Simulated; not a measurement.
# 2H-LaBr2 bilayer (2H stacking) in a perpendicular field

Aim: how the 2H-LaBr2 bilayer (2H stacking) screens a field along its normal, and what the field does to its bands. A positive field points along +c.

Method: plane-wave DFT, LDA, built-in PAW.

### Step 1. The structure

The cell holds 6 atoms: 4 Br and 2 La. Cell: a = 4.191 Å, b = 4.191 Å, c = 53.993 Å, α = 90.0°, β = 90.0°, γ = 120.0°. Regions: layer 1: 2H-LaBr2, 3 atoms (2 Br and 1 La); layer 2: 2H-LaBr2, 3 atoms (2 Br and 1 La). Vacuum lies along c.

### Step 2. Relaxing the slab

The starting cell is a guess, so the in-plane lattice and the atoms are relaxed first, with the slab cut off from its images along the normal.

The input, input.yaml:

```yaml
crystal:
  lattice:
    - [4.191132, 0.0, 0.0]
    - [-2.095566, 3.6296267826, 0.0]
    - [0.0, 0.0, 53.9932130669]
  atoms:
    - { symbol: Br, position: [0.3333333333, 0.6666666667, 0.3935679837] }
    - { symbol: La, position: [0.0, 0.0, 0.4319673148], spin: 1.0 }
    - { symbol: Br, position: [0.3333333333, 0.6666666667, 0.470366646] }
    - { symbol: Br, position: [0.0, 0.0, 0.529633354] }
    - { symbol: La, position: [0.3333333333, 0.6666666667, 0.5680326852], spin: 1.0 }
    - { symbol: Br, position: [0.0, 0.0, 0.6064320163] }
  periodic: [true, true, false]
magnetization:
  spin_polarized: true
kpoints:
  mp_grid: { grid: [12, 12, 1] }
hamiltonian:
  xc: lda
scf:
  occupations: { method: fermi_dirac, width: 0.05 }
  convergence: { dr2_threshold: 1.0e-09 }
relax:
  f_tol: 0.004
  max_steps: 90
  cell: {}
output:
  write_potential: true
  write_density: true
  volumetric_format: npy
```

Run with:

```bash
dft run input.yaml --threads 4 --pin off --max-ram 12288MiB --backend cpu --events-out ev --progress --plain --runs-dir out
```

Numbers of over 12 decimals in the logs are rounded to 6 here.

Output:

```text
Warning: relax.cell: scf.convergence.dr2_threshold = 1e-9 eV is looser than the 1.2988187886e-10 eV advised for a relaxation that steers and ends on the stress (1e-10 eV for each atom of the cell: 6, times the square of relax.cell.stress_2d_tol = 0.05 N/m over 21.5 Å (the atoms' height at the walk's start and 5 Å past either face), 2.326e-2 GPa, over a crystal's default 0.05). What an SCF threshold leaves in a stress goes as its square root, and in the free energy as the threshold itself, and one threshold admits the most on a small cell: [figures from the program's tests cut] Set scf.convergence.dr2_threshold to 1.2988187886e-10 eV or tighter. [rest of the remark cut]
Engine: dft, aarch64-unknown-linux-gnu
Pseudopotentials: kind: paw
Pseudopotential: Br, paw, valence charge 7, recommended cutoff 420 eV (normal), Br.paw
Pseudopotential: La, paw, valence charge 11, recommended cutoff 420 eV (normal), La.paw
Functional definition: SPW92
  exchange = slater_x
  correlation = pw_c
Crystal: 6 atoms, lattice volume = 821.358 Å³
Basis set: ecut = 420 eV, 15835 PW (Γ)
Bands: 32, of which v1, the nominal top of the filled ones, is band 25 counted from 1 (24 counted from 0)
Symmetry: 12 space group operations
Space group: P-3m1 (ITA 164), of the structure as read, at distance tolerance 9.4e-5 Å
Magnetic group: BNS 164.85 (UNI 1315), of the structure as read, at distance tolerance 9.4e-5 Å
k-points: 19 of 144
Non-local potential: Br, projectors of the file, l = 0: 2, l = 1: 2, l = 2: 2
Non-local potential: La, projectors of the file, l = 0: 3, l = 1: 2, l = 2: 2, l = 3: 3
PAW form: soft (Blöchl's): semilocal exchange-correlation on the pseudo side does not see the compensation charge
PAW frozen core: Br, regenerated for the run's functional, and the local potential with it (the file was generated under x = pbe(κ = 0.804, μ = 0.219515), c = pbe(β = 0.066725))
PAW frozen core: La, regenerated for the run's functional, and the local potential with it (the file was generated under x = pbe(κ = 0.804, μ = 0.219515), c = pbe(β = 0.066725))
PAW one-centre angular grid: Br, 110 points (default); XC on 64 Gauss nodes
PAW one-centre angular grid: La, 590 points (default); XC on 64 Gauss nodes
Initial density: superposition of atomic densities (neutral atoms: chi_scale 0, normalization atom)
Starting moments: Σ|m| = 2 μB on 2 of 6 sites
Initial wavefunctions: pseudopotential atomic-orbital guess
Functional: x = slater, c = lda
iter 1 solved again at ethr=2.28e-3 eV; its pass at ethr=3.10e-3 eV (dr2=1.14e0 eV) is discarded
SCF iter   1: F=—  HF=-22937.459683 eV  |F-HF|=—  |Δ(HF+E_count)|=         —  Δρ=5.43e-3 (↑5.43e-3 ↓4.43e-3)  dr2=1.14e0  dr2_m=5.87e-2  M=1.629 μB ∫|m|=1.648 μB  β_m=0.30  ethr=2.28e-3  ⟨swp⟩=1.0  Hψ=8660  notcnv=0
Mixer restart at iter 1: flushing history
preconditioner: auto → LDOS  [metal: Δε(μ)=0.027 eV  Ē_g=4.821 eV  σ=0.050 eV  W_gap=0.13  n_scr=28 (ndim 8)  ℏωp=6.6 eV  f_vac=0.714  D(μ)=4.22/eV (n_scr^D=16)]
spin=Collinear: LDOS preconditioning applied to the charge; magnetization (m = ρ↑ − ρ↓) channel mixes plain (no charge-response kernel on spin).
SCF iter   2: F=—  HF=-22937.266443 eV  |F-HF|=—  |Δ(HF+E_count)|=   1.93e-1  Δρ=3.39e-3 (↑3.39e-3 ↓2.73e-3)  dr2=3.05e-1  dr2_m=2.83e-2  M=1.720 μB ∫|m|=1.738 μB  β_m=0.46  ethr=2.28e-3  ⟨swp⟩=4.7  Hψ=2294  notcnv=0  defer=3
SCF iter   3: F=—  HF=-22937.272968 eV  |F-HF|=—  |Δ(HF+E_count)|=   6.52e-3  Δρ=1.22e-3 (↑1.22e-3 ↓9.90e-4)  dr2=1.76e-2  dr2_m=4.56e-3  M=1.868 μB ∫|m|=1.882 μB  β_m=0.64  ethr=6.10e-4  ⟨swp⟩=5.2  Hψ=3161  notcnv=0  defer=2
SCF iter   4: F=—  HF=-22937.296248 eV  |F-HF|=—  |Δ(HF+E_count)|=         —  Δρ=3.11e-4 (↑3.11e-4 ↓2.31e-4)  dr2=1.48e-3  dr2_m=3.08e-4  M=1.943 μB ∫|m|=1.959 μB  β_m=0.64  ethr=3.52e-5  ⟨swp⟩=3.3  Hψ=2968  notcnv=0
SCF iter   5: F=—  HF=-22937.297235 eV  |F-HF|=—  |Δ(HF+E_count)|=   9.87e-4  Δρ=1.21e-4 (↑1.21e-4 ↓8.44e-5)  dr2=2.24e-4  dr2_m=4.63e-5  M=1.954 μB ∫|m|=1.970 μB  β_m=0.82  ethr=2.95e-6  ⟨swp⟩=3.3  Hψ=2447  notcnv=0
SCF iter   6: F=—  HF=-22937.297468 eV  |F-HF|=—  |Δ(HF+E_count)|=   2.33e-4  Δρ=5.68e-5 (↑5.30e-5 ↓5.68e-5)  dr2=4.22e-4  dr2_m=1.63e-6  M=1.957 μB ∫|m|=1.975 μB  β_m=0.64  ethr=4.47e-7  ⟨swp⟩=3.5  Hψ=2843  notcnv=0
SCF iter   7: F=—  HF=-22937.297395 eV  |F-HF|=—  |Δ(HF+E_count)|=   7.32e-5  Δρ=1.48e-5 (↑1.48e-5 ↓1.41e-5)  dr2=1.11e-5  dr2_m=5.15e-7  M=1.958 μB ∫|m|=1.976 μB  β_m=0.63  ethr=4.47e-7  ⟨swp⟩=3.0  Hψ=2316  notcnv=0
SCF iter   8: F=—  HF=-22937.297396 eV  |F-HF|=—  |Δ(HF+E_count)|=   1.29e-6  Δρ=6.52e-6 (↑6.52e-6 ↓6.31e-6)  dr2=2.97e-6  dr2_m=1.10e-7  M=1.958 μB ∫|m|=1.976 μB  β_m=0.58  ethr=2.23e-8  ⟨swp⟩=3.5  Hψ=2696  notcnv=0
SCF iter   9: F=—  HF=-22937.297396 eV  |F-HF|=—  |Δ(HF+E_count)|=   4.36e-7  Δρ=3.59e-6 (↑3.59e-6 ↓3.12e-6)  dr2=3.45e-7  dr2_m=4.05e-8  M=1.958 μB ∫|m|=1.976 μB  β_m=0.56  ethr=5.93e-9  ⟨swp⟩=2.8  Hψ=2188  notcnv=0
SCF iter  10: F=—  HF=-22937.297397 eV  |F-HF|=—  |Δ(HF+E_count)|=   2.50e-7  Δρ=1.05e-6 (↑1.02e-6 ↓1.05e-6)  dr2=1.95e-8  dr2_m=4.33e-9  M=1.958 μB ∫|m|=1.976 μB  β_m=0.64  ethr=6.90e-10  ⟨swp⟩=3.4  Hψ=2563  notcnv=0
SCF iter  11: F=—  HF=-22937.297397 eV  |F-HF|=—  |Δ(HF+E_count)|=   4.07e-8  Δρ=2.90e-7 (↑2.90e-7 ↓2.48e-7)  dr2=1.49e-9  dr2_m=3.25e-10  M=1.958 μB ∫|m|=1.976 μB  β_m=0.60  ethr=3.90e-11  ⟨swp⟩=4.1  Hψ=2902  notcnv=0
iter 12 did not close the SCF: its close was put off for the exchange–correlation potential of the local minority spin (scf_convergence_deferred on its scf_iter line)
SCF iter  12: F=-22937.297397 eV  HF=-22937.297397 eV  |F-HF|=6.44e-10  |Δ(HF+E_count)|=   2.20e-9  Δρ=1.13e-7 (↑1.13e-7 ↓1.04e-7)  dr2=9.31e-11  dr2_m=5.92e-11  M=1.958 μB ∫|m|=1.976 μB  β_m=0.65  ethr=2.00e-12  ⟨swp⟩=9.3  Hψ=10278  notcnv=0
SCF iter  13: F=-22937.297397 eV  HF=-22937.297397 eV  |F-HF|=6.91e-11  |Δ(HF+E_count)|=   5.68e-9  Δρ=3.67e-8 (↑3.67e-8 ↓3.20e-8)  dr2=2.07e-11  dr2_m=5.73e-12  M=1.958 μB ∫|m|=1.976 μB  ethr=1.00e-12  ⟨swp⟩=7.4  Hψ=7797  notcnv=0
SCF 1 converged in 13 iterations: F = -22937.297397 eV  dr2 = 2.07e-11
  greatest PAW one-centre occupation: 0.972 electrons in one spin orbital (limit 2), on the La atom at site 4 (counted from 0), in its partial waves of l = 0
relax step   1: F+E_penalty+E_count = -22937.29739654 eV  Δ(F+E_penalty+E_count) = +0.000e0 eV  max|allowed force component| = 1.171e0 eV/Å  Δτ_max = 0.0000 Å  P = -7.251 N/m  Ω = 821.358 Å³  fix = [c, alpha, beta]  reactions: c -0.000 N/m  (13 SCF iters, accepted)
Crystal: 6 atoms, lattice volume = 799.825 Å³
Basis set: ecut = 420 eV, 15445 PW (Γ)
[...]
relax step   4: F+E_penalty+E_count = -22938.11601249 eV  Δ(F+E_penalty+E_count) = -2.623e-2 eV  max|allowed force component| = 1.399e-2 eV/Å  Δτ_max = 0.1924 Å  P = -0.018 N/m  Ω = 756.701 Å³  energy of the carried Pulay correction = +1.936e-3 eV  fix = [c, alpha, beta]  reactions: c -0.000 N/m  (10 SCF iters, accepted)
[...]
relax step   5: F+E_penalty+E_count = -22938.11607961 eV  Δ(F+E_penalty+E_count) = -6.712e-5 eV  max|allowed force component| = 9.368e-3 eV/Å  Δτ_max = 0.0186 Å  P = -0.035 N/m  Ω = 756.654 Å³  energy of the carried Pulay correction = +1.937e-3 eV  fix = [c, alpha, beta]  reactions: c -0.000 N/m  (8 SCF iters, accepted)
[...]
relax step   6: F+E_penalty+E_count = -22938.11615575 eV  Δ(F+E_penalty+E_count) = -7.614e-5 eV  max|allowed force component| = 2.210e-3 eV/Å  Δτ_max = 0.0069 Å  P = -0.005 N/m  Ω = 756.148 Å³  energy of the carried Pulay correction = +1.953e-3 eV  fix = [c, alpha, beta]  reactions: c -0.000 N/m  (7 SCF iters, accepted)
Initial wavefunctions: pseudopotential atomic-orbital guess (no wavefunctions were taken with the density)
iter 1 solved again at ethr=1.94e-7 eV; its pass at ethr=3.10e-3 eV (dr2=9.68e-5 eV) is discarded
SCF iter   1: F=—  HF=-22938.114212 eV  |F-HF|=—  |Δ(HF+E_count)|=         —  Δρ=1.84e-5 (↑1.84e-5 ↓1.83e-5)  dr2=1.33e-6  dr2_m=3.67e-9  M=1.906 μB ∫|m|=1.923 μB  β_m=0.65  ethr=1.94e-7  ⟨swp⟩=10.1  Hψ=15360  notcnv=0
preconditioner: auto → LDOS  [metal: Δε(μ)=0.027 eV  Ē_g=5.340 eV  σ=0.050 eV  W_gap=0.13  n_scr=26 (ndim 8)  ℏωp=6.9 eV  f_vac=0.735  D(μ)=1.51/eV (n_scr^D=10)]
spin=Collinear: LDOS preconditioning applied to the charge; magnetization (m = ρ↑ − ρ↓) channel mixes plain (no charge-response kernel on spin).
SCF iter   2: F=—  HF=-22938.114178 eV  |F-HF|=—  |Δ(HF+E_count)|=   3.39e-5  Δρ=6.58e-6 (↑6.58e-6 ↓6.55e-6)  dr2=1.67e-7  dr2_m=4.69e-10  M=1.906 μB ∫|m|=1.923 μB  β_m=0.64  ethr=2.66e-9  ⟨swp⟩=3.3  Hψ=2851  notcnv=0
SCF iter   3: F=—  HF=-22938.114178 eV  |F-HF|=—  |Δ(HF+E_count)|=   1.62e-7  Δρ=5.24e-7 (↑5.24e-7 ↓4.49e-7)  dr2=1.00e-8  dr2_m=7.29e-11  M=1.906 μB ∫|m|=1.923 μB  β_m=0.57  ethr=3.34e-10  ⟨swp⟩=3.2  Hψ=2500  notcnv=0
SCF iter   4: F=—  HF=-22938.114178 eV  |F-HF|=—  |Δ(HF+E_count)|=  9.82e-11  Δρ=1.49e-7 (↑1.49e-7 ↓1.41e-7)  dr2=2.77e-10  dr2_m=1.71e-12  M=1.906 μB ∫|m|=1.923 μB  β_m=0.59  ethr=2.01e-11  ⟨swp⟩=3.4  Hψ=2570  notcnv=0
SCF iter   5: F=-22938.114178 eV  HF=-22938.114178 eV  |F-HF|=4.37e-11  |Δ(HF+E_count)|=  3.46e-10  Δρ=5.50e-8 (↑5.50e-8 ↓5.39e-8)  dr2=2.95e-11  dr2_m=1.95e-13  M=1.906 μB ∫|m|=1.923 μB  ethr=1.00e-12  ⟨swp⟩=8.9  Hψ=9659  notcnv=0
SCF 7 converged in 5 iterations: F = -22938.114178 eV  dr2 = 2.95e-11
relax step   7: F+E_penalty+E_count = -22938.11417796 eV  Δ(F+E_penalty+E_count) = +1.978e-3 eV  max|allowed force component| = 2.107e-3 eV/Å  Δτ_max = 0.0000 Å  P = -0.006 N/m  Ω = 756.148 Å³  fix = [c, alpha, beta]  reactions: c -0.000 N/m  stress off target by 5.56e-3 N/m on what of the cell is left free  SCF on the basis re-selected at this cell (its energy is not comparable with the rows above)  (5 SCF iters)
basis re-selected at this cell: Δ(F+E_penalty+E_count) = +1.978e-3 eV, ΔP = -0.000 N/m vs the last step (what re-selecting the basis moved, of the pressure what is left beyond the Pulay correction that the steps carried, after the strain that the cell walked since its last selection, with what the two solves' SCF thresholds leave and, on support functions, any second-order correction that the steps lacked; it is no measure of the basis error at this ecutwfc). The dense FFT grid was sized anew with the basis: this SCF ran on 27×27×375 points, the steps before it on 30×30×375, so part of this shift can come from that change (see relax.cell in the input reference). [rest of the remark cut]
WARN: The output density's exchange-correlation potential varies sharply where the density is thin. Do not read a vacuum level from v_tot or v_xc, or from such a field of the output density. On a cell that repeats whose density bears no net charge and no dipole along the vacuum's axis use v_es (v_loc + v_h of the components); under efield.dipole_correction with no amplitude use v_es + v_field, which holds any externa [...]
SCF converged after 5 iterations
Magnetization: 1.9060 μB (25.9530 up, 24.0470 down)
Absolute magnetization: 1.9227 μB (∫|ρ↑−ρ↓|, with the PAW one-centre terms)
Spin contamination: 0.0029 ħ² per cell (⟨S²⟩ above its minimum at these occupations)
Per-site moments (μB) at R_I (Å): [(0.020243, 1.233127), (0.331230, 1.232889), (0.020638, 1.232889), (0.020638, 1.232889), (0.331230, 1.232889), (0.020243, 1.233127)]
Free energy (F): -22938.114178 eV
Harris-Foulkes:  -22938.114178 eV  (|F-HF|=4.37e-11)
Internal energy: -22938.099809 eV  (E = F + TS)
E sigma→0 (E₀):  -22938.106993 eV
Entropy (-TS):   -0.014369 eV (-2.395 meV/atom)
Fermi energy:    -4.122233 eV
--- Per-component energies (eV) ---
  E_band       = -789.958911
  E_kinetic    = 924.036659
  E_local      = -151146.329686  (includes V_loc(G=0)·N_el)
  E_nonlocal   = 488.217596
  E_hartree    = 74922.791888
  E_xc         = -1323.481703
  E_vxc        = -716.691592  (∫ρ·V_xc dr)
  E_paw        = -19132.451224  (= ΣΔE_a)
  E_vpaw       = -184.775846  (= ΣTr[D̂ρ^β])
  E_aug_tail   = -0.000001  (compensation charges beyond the density's cutoff)
  E_ewald      = 72327.645185
  E_core_change = 1.471478  (= ΣΔE_core)
  E_smearing   = -0.014369  (= −TS)
  E_closure    = -0.000000  (closes the sum)
  Σ components = -22938.114178   (vs F -22938.114178, Δ=0.00e0)
--- Forces (eV/Å), atoms counted from 1 ---
  atom   1  Br     0.00000000    -0.00000000    -0.00006325
  atom   2  La     0.00000000    -0.00000000    -0.00158186
  atom   3  Br     0.00000000    -0.00000000     0.00210669
  atom   4  Br    -0.00000000     0.00000000    -0.00210669
  atom   5  La    -0.00000000     0.00000000     0.00158186
  atom   6  Br    -0.00000000     0.00000000     0.00006325
  max |Σ_I F_I| component: 1.85e-17 eV/Å
--- 2D stress c σ (N/m, compression-positive) ---
       -0.005555       0.000000      -0.000000
        0.000000      -0.005555      -0.000000
       -0.000000      -0.000000      -0.000000
  P = ½ c Tr σ = -0.0056 N/m
--- Band table (eV; the first three rows and the last of 38) ---
  k-point 0 ↑: bands = [... 21 lower, -8.1638, -8.1638, -7.8391, -4.3160, -4.1435, -3.5180, -3.3757, -3.0377, ... 3 higher]
  k-point 1 ↑: bands = [... 21 lower, -8.1969, -8.0937, -7.8160, -4.2764, -4.2166, -3.4239, -3.3097, -3.0642, ... 3 higher]
  k-point 2 ↑: bands = [... 21 lower, -8.1937, -8.0479, -7.8560, -4.4108, -4.3204, -3.2581, -3.2195, -3.1045, ... 3 higher]
  k-point 18 ↓: bands = [... 21 lower, -8.6000, -8.1619, -8.1619, -3.4420, -3.4338, -3.0864, -3.0864, -2.9309, ... 3 higher]
  the weakly bound empty levels are not read free of the cell's end (no_gap_told)
--- Relaxed structure (6 steps of the walk, 6 accepted, 1 SCFs on fresh bases) ---
  F+E_penalty+E_count = -22938.11417796 eV   max|allowed force component| = 2.107e-3 eV/Å   (the final SCF, on the basis selected at the relaxed cell)
  cell:  # Å, volume = 756.1482 Å³
    - [4.021319, 0.0, 0]
    - [-2.010660, 3.482565, 0]
    - [0, 0, 53.9932130669]
  atoms:
    - { symbol: Br, position: [0.333333, 0.666667, 0.402877] }
    - { symbol: La, position: [1.476965731092467e-17, -5.088522196306345e-17, 0.437754] }
    - { symbol: Br, position: [0.333333, 0.666667, 0.472614] }
    - { symbol: Br, position: [7.108686593925589e-18, -5.088522196306334e-17, 0.527386] }
    - { symbol: La, position: [0.333333, 0.666667, 0.562246] }
    - { symbol: Br, position: [3.7558803205583997e-19, -5.0885221963063356e-17, 0.597123] }
```

The job ended after 3.3 min (4 threads of Arm Neoverse V1, shared host; peak memory 1.7 GiB; 13 min of CPU time).

Step by step:

```
step  energy less that of the first step (eV)  largest force component (eV/Å)  volume (Å³)
   1                                   0.0000                          1.1711       821.36
   2                                  -0.6667                          0.4002       799.83
   3                                  -0.7924                          0.2056       763.52
   4                                  -0.8186                          0.0140       756.70
   5                                  -0.8187                          0.0094       756.65
   6                                  -0.8188                          0.0022       756.15
  7*                                  -0.8168                          0.0021       756.15
```

Relaxation steps marked * repeat the geometry before them on a plane-wave basis chosen anew for their cell, so energy and pressure can jump there.

The run keeps the 12 symmetry operations that it works with, so distortions that break them were not tested.

```
cell as run  before  after  change
      a (Å)   4.191  4.021  -4.1 %
      b (Å)   4.191  4.021  -4.1 %
```

The atoms that moved most (Å, along periodic axes as changes of fractional coordinates times the final cell, across vacuum about the mean position):

```
atom     dx     dy      dz  length
 Br1  0.000  0.000   0.503   0.503
 Br6  0.000  0.000  -0.503   0.503
 La5  0.000  0.000  -0.312   0.312
 La2  0.000  0.000   0.312   0.312
 Br4  0.000  0.000  -0.121   0.121
 Br3  0.000  0.000   0.121   0.121
```

The relaxed structure:

```xyz
6
Lattice="4.0213 0.0000 0.0000 -2.0107 3.4826 0.0000 0.0000 0.0000 53.9932" Properties=species:S:1:pos:R:3
Br    0.0000    2.3217   21.7526
La    0.0000    0.0000   23.6358
Br    0.0000    2.3217   25.5180
Br    0.0000    0.0000   28.4752
La    0.0000    2.3217   30.3575
Br    0.0000    0.0000   32.2406
```

Numbers from this step:

- energy at zero smearing: -22938.1070 eV
- total moment: 1.906 μB
- site moments: 0.02024, 0.3312, 0.02064, 0.02064, 0.3312, 0.02024 μB

Site moment by atom:

```
atom  site moment (μB)
 Br1             0.020
 La2             0.331
 Br3             0.021
 Br4             0.021
 La5             0.331
 Br6             0.020
```

The lattice constant a goes from 4.191 to 4.021 Å.

[end of part 1 of 3]

[Logs are printed without paths, hosts, clocks, repeated set-up lines and the standing remarks that a program may print on its own settings, such as how far it seeks lower states.]

[Hosts, paths, dates, database ids (printed as entryN), source tags and the programs' standing remarks are cut or masked in the printed files.]

[Maps of the electrostatic potential energy from the program leave out the sawtooth potential of an applied field or a dipole correction, so their vacuum need not be flat; planar profiles and work functions include it.]
